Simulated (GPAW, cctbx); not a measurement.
# How far are the atoms of Y3Zn from free atoms?

Question: by how much does bonding change the X-ray structure factors of Y3Zn, how firmly does DFT give the change, and what does a routine refinement make of it?

The cell comes from substitution in a known structure type and wasn't matched to any measured phase. All numbers below are calculated.

## Step 1: Find the equilibrium geometry

The density hangs on the geometry, so cell and atoms are relaxed first, with the symmetry held. The cutoff is set higher than for the density because stress converges slowly with plane waves.

Settings: GPAW 26.7.0, PBE, 570 eV, 4×4×4 k-points, Fermi–Dirac width 0.1 eV, BFGS to 0.03 eV/Å.

```text
cell
1.0
     4.625000000    0.000000000    0.000000000
     0.000000000    4.625000000    0.000000000
     0.000000000    0.000000000    4.625000000
Y Zn
3 1
Direct
0.500000000 0.500000000 0.000000000
0.500000000 0.000000000 0.500000000
0.000000000 0.500000000 0.500000000
0.000000000 0.000000000 0.000000000
```

```console
$ OMP_NUM_THREADS=1 mpirun -n 4 gpaw python run.py > gpaw.log
```

```text
BFGS:    0      -15.396933        0.734923
BFGS:    1      -15.419360        0.668464
BFGS:    2      -15.532865        0.040991
BFGS:    3      -15.533522        0.002632
cell  4.7694 4.7694 4.7694  90.00 90.00 90.00
volume 108.492 A^3, largest force 0.000 eV/A, largest stress 0.02 GPa
```

After 3 steps the volume has changed by +9.7 % and the energy by -0.137 eV; the largest stress left is 0.02 GPa. It took 58 s on 4 cores of Intel(R) Xeon(R) Platinum 8488C (Sapphire Rapids) (shared host), peak memory 0.84 GiB.

Relaxed structure: Pm-3m (no. 221), a = 4.7694 Å, b = 4.7694 Å, c = 4.7694 Å, α = 90.00°, β = 90.00°, γ = 90.00°.

| atom | mult. | x | y | z |
| --- | --- | --- | --- | --- |
| Y1 | 3 | 1/2 | 1/2 | 0 |
| Zn1 | 1 | 0 | 0 | 0 |

## Step 2: Density and charge transfer

X-rays see the whole electron density, so the PAW density is rebuilt with its core regions. Subtracting spherical free atoms from the same code cancels the cores and leaves the deformation density Δρ, the part due to bonding.

Settings: PBE, 450 eV, 5×5×5 k-points, Fermi–Dirac width 0.1 eV; primitive cell of 4 atoms.

```console
$ OMP_NUM_THREADS=1 mpirun -n 4 gpaw python run.py > gpaw.log
```

```text
|iter:   1|       0s |  -15.743198 | -0.24 |       |
|iter:   2|       1s |  -15.642533 | -2.19 | -1.40 |
|iter:   3|       2s |  -15.364782 | -1.55 | -1.43 |
...
|iter:   8|       7s |  -15.366036c| -6.09 | -3.87 |
|iter:   9|       8s |  -15.366037c| -7.14 | -4.45c|
|iter:  10|       9s |  -15.366036c| -7.79c| -4.80c|
```

```text
grid (48, 48, 48)  electrons 147.000  moved by bonding 0.673 e
deformation density beyond 0.5 A of the nuclei: max 0.038, min -0.067 e/A^3
atom        x       y       z   Voronoi charge  moment
Y 1    0.5000  0.5000  0.0000      0.032       0.00
Y 2    0.5000  0.0000  0.5000      0.032       0.00
Y 3    0.0000  0.5000  0.5000      0.032       0.00
Zn4    0.0000  0.0000  0.0000     -0.097       0.00
mean inner potential of superposed free atoms 18.562 V
total magnetic moment 0.000 muB
```

Deformation density in a plane through the shortest contact of the Y atom at the origin, in 0.01 e/Å³ (clipped at ±99); x from -1.6 to 5.0 Å, y from 2.4 down to -2.4 Å:

```text
  3   2   1   0  -2  -3  -2   0   0  -2  -3  -2   0   1   2   3
  4   3   1   0  -1  -2   0   1   1   0  -2  -1   0   1   3   4
  4   3   2   0  -1  -1   0   1   1   0  -1  -1   0   2   3   4
  3   2   1   0  -2  -2  -1   0   0  -1  -2  -2   0   1   2   3
  2   1   0   1   0  -3  -2  -1  -1  -2  -3   0   1   0   1   2
  0   0   1  -7   .   0  -3  -2  -2  -3   0   .  -7   1   0   0
 -1  -1   1   .   .  -2  -1  -1  -1  -1  -2   .   .   1  -1  -1
 -1  -2  -1  -4   .   1   0   0   0   0   1   .  -4  -1  -2  -1
 -1  -2  -3  -1   1   0   1   2   2   1   0   1  -1  -3  -2  -1
  0  -1  -2  -2  -1   1   2   3   3   2   1  -1  -2  -2  -1   0
  1   0  -1  -1   0   1   3   4   4   3   1   0  -1  -1   0   1
  1   0  -1  -2  -1   1   2   3   3   2   1  -1  -2  -1   0   1
  0  -1  -3  -2  -1   0   1   2   2   1   0  -1  -2  -3  -1   0
```

Atoms in or within 0.15 Å of the plane: Y (0.0, 0.0), Y (3.4, 0.0) Å. Dots mark points within about 0.45 Å of a nucleus; large values next to them are atomic features.

Zn gains most (-0.10 e) and Y loses most (+0.03 e), as electronegativity suggests. Along the shortest contact from the Y atom at the map's origin, Y–Y at 3.37 Å, Δρ is -0.01 e/Å³ at the midpoint: little piles up between the atoms, as is usual in a metallic crystal, which this run finds. At the midpoints of other shortest contacts it is +0.01 (Y–Zn, 3.37 Å) e/Å³. Point values carry grid noise of about 0.01 e/Å³. The run needed 10 iterations, 20 s.

## Step 3: From the density to structure factors

The Fourier components of Δρ, added to those of the free atoms, give the static X-ray structure factors; the Mott–Bethe relation turns them into the Fourier components V of the potential that fast electrons feel.

```text
static structure factors of the conventional cell: F in electrons, V (Mott-Bethe) in volts
   h  k  l      d  |F| table  |F| free   |F| DFT   change   |V| free  |V| DFT  change %
   0  1  0  4.7694     7.347     7.377     7.487    0.110     1.560    1.454     -6.8
   0  1  1  3.3725     6.786     6.819     6.762   -0.057     1.048    1.075      2.6
   1  1  1  2.7536   119.308   119.241   118.931   -0.310     8.892    8.992      1.1
   0  2  0  2.3847   114.601   114.449   114.234   -0.214     7.821    7.872      0.7
   0  2  1  2.1329     6.121     6.219     6.392    0.173     0.535    0.501     -6.2
   1  2  1  1.9471     5.977     6.100     6.229    0.129     0.464    0.444     -4.4
   0  2  2  1.6862   100.716   100.613   100.669    0.056     5.572    5.566     -0.1
   1  2  2  1.5898     5.707     5.860     5.852   -0.008     0.335    0.336      0.2
   0  3  0  1.5898     5.707     5.860     5.817   -0.043     0.335    0.340      1.4
   0  3  1  1.5082     5.663     5.812     5.805   -0.007     0.306    0.307      0.2
   1  3  1  1.4380    93.320    93.298    93.277   -0.020     4.692    4.694      0.0
   2  2  2  1.3768    91.240    91.231    91.239    0.008     4.466    4.466     -0.0
   0  3  2  1.3228     5.625     5.744     5.712   -0.032     0.241    0.243      1.0
   1  3  2  1.2747     5.634     5.739     5.721   -0.018     0.224    0.225      0.6
```

The largest X-ray change is -0.31 e on 111, 0.3 % of |F|. For electrons V goes as (Z − F)/g², so a change of F counts against Z − F, which is small at low angle and wherever the atoms' terms cancel: |V| of 010 moves by -6.8 % (1.56 to 1.45 V) against +1.5 % in |F|. The tabulated Hartree–Fock atoms differ from the free DFT atoms by up to 0.15 e, so the choice of reference atom matters too.

## Step 4: Convergence

Cutoff and k-mesh: one is changed at a time, to find what the result needs.

| run | ΔF 111 (e) | ΔF 020 (e) | ΔF 021 (e) | q(Zn) (e) | moved (e) | time |
| --- | --- | --- | --- | --- | --- | --- |
| 450 eV 5×5×5 | -0.310 | -0.214 | +0.173 | -0.097 | 0.673 | 20 s |
| 250 eV 5×5×5 | -0.321 | -0.226 | +0.178 | -0.101 | 0.650 | 12 s |
| 350 eV 5×5×5 | -0.312 | -0.216 | +0.175 | -0.098 | 0.662 | 13 s |
| 750 eV 5×5×5 | -0.310 | -0.214 | +0.173 | -0.097 | 0.685 | 22 s |
| 450 eV 2×2×2 | -0.218 | -0.351 | +0.172 | -0.068 | 0.728 | 13 s |
| 450 eV 3×3×3 | -0.279 | -0.245 | +0.181 | -0.093 | 0.708 | 14 s |

Within 0.01 e of the base on all three: 350 eV 5×5×5 and 750 eV 5×5×5. The largest error, 0.137 e, comes with 450 eV 2×2×2. Times are from shared hosts.

## Step 5: What a spherical-atom refinement makes of it

Routine crystallography fits spherical atoms. To see the bias, intensities are simulated from tabulated atoms plus the DFT change ΔF, so that bonding alone can misfit (3694 reflections of the full sphere, merged to the counts below, to 0.5 Å, 1.5 % proportional noise plus counting noise, assumed isotropic U as listed, Δρ smeared by the mean U) and refined with cctbx over different ranges.

| range | data | R1 | GooF | U Y1 (true 0.0044) | U Zn1 (true 0.0048) | largest shift (Å) | Δρ max, min (e/Å³) |
| --- | --- | --- | --- | --- | --- | --- | --- |
| all data | 127 | 0.0027 | 1.04 | 0.0044 | 0.0048 | 0.0000 | 0.16, -0.12 |
| low resolution, d > 0.84 | 34 | 0.0019 | 0.97 | 0.0044 | 0.0047 | 0.0000 | 0.08, -0.07 |
| high order, d < 0.75 | 82 | 0.0033 | 1.03 | 0.0044 | 0.0048 | 0.0000 | 0.15, -0.10 |
| occupancies free, d > 0.7 | 54 | 0.0023 | 1.01 | 0.0043 | 0.0047 | 0.0000 | 0.14, -0.10 |

With all data GooF is 1.04, so at this noise the bonding hardly shows; the top residual peak lies 1.92 Å from Y and 2.43 Å from Y. No U is off by more than 3 s.u. at low resolution. Symmetry fixes every coordinate, so the shifts are zero by construction. With Y1 held at 1 and the scale free, the other occupancies refine to Zn1 0.999(0.001), within three s.u. of full.

## Step 6: Answer

Bonding moves 0.67 e in the primitive cell of Y3Zn and changes the structure factors of the conventional cell in the table above by at most 0.31 e (111, 0.3 %), and among reflections above 2 % of the strongest by up to 2.8 % (021). The shortest bond, Y–Y, has Δρ = -0.01 e/Å³ at its midpoint, with no localised bond charge. Within 0.01 e of the base on all three: 350 eV 5×5×5 and 750 eV 5×5×5. The largest error, 0.137 e, comes with 450 eV 2×2×2. With all data GooF is 1.04, so at this noise the bonding hardly shows. Limits: static density, frozen cores, no spin–orbit coupling.

[Outputs are excerpts: Python notices, other lines and further rows are left out; steps that failed or that the build refused (PBEsol, TPSS) are not shown.]

[Logs are printed without paths, hosts, clocks, repeated set-up lines and the standing remarks that a program may print on its own settings, such as how far it seeks lower states.]
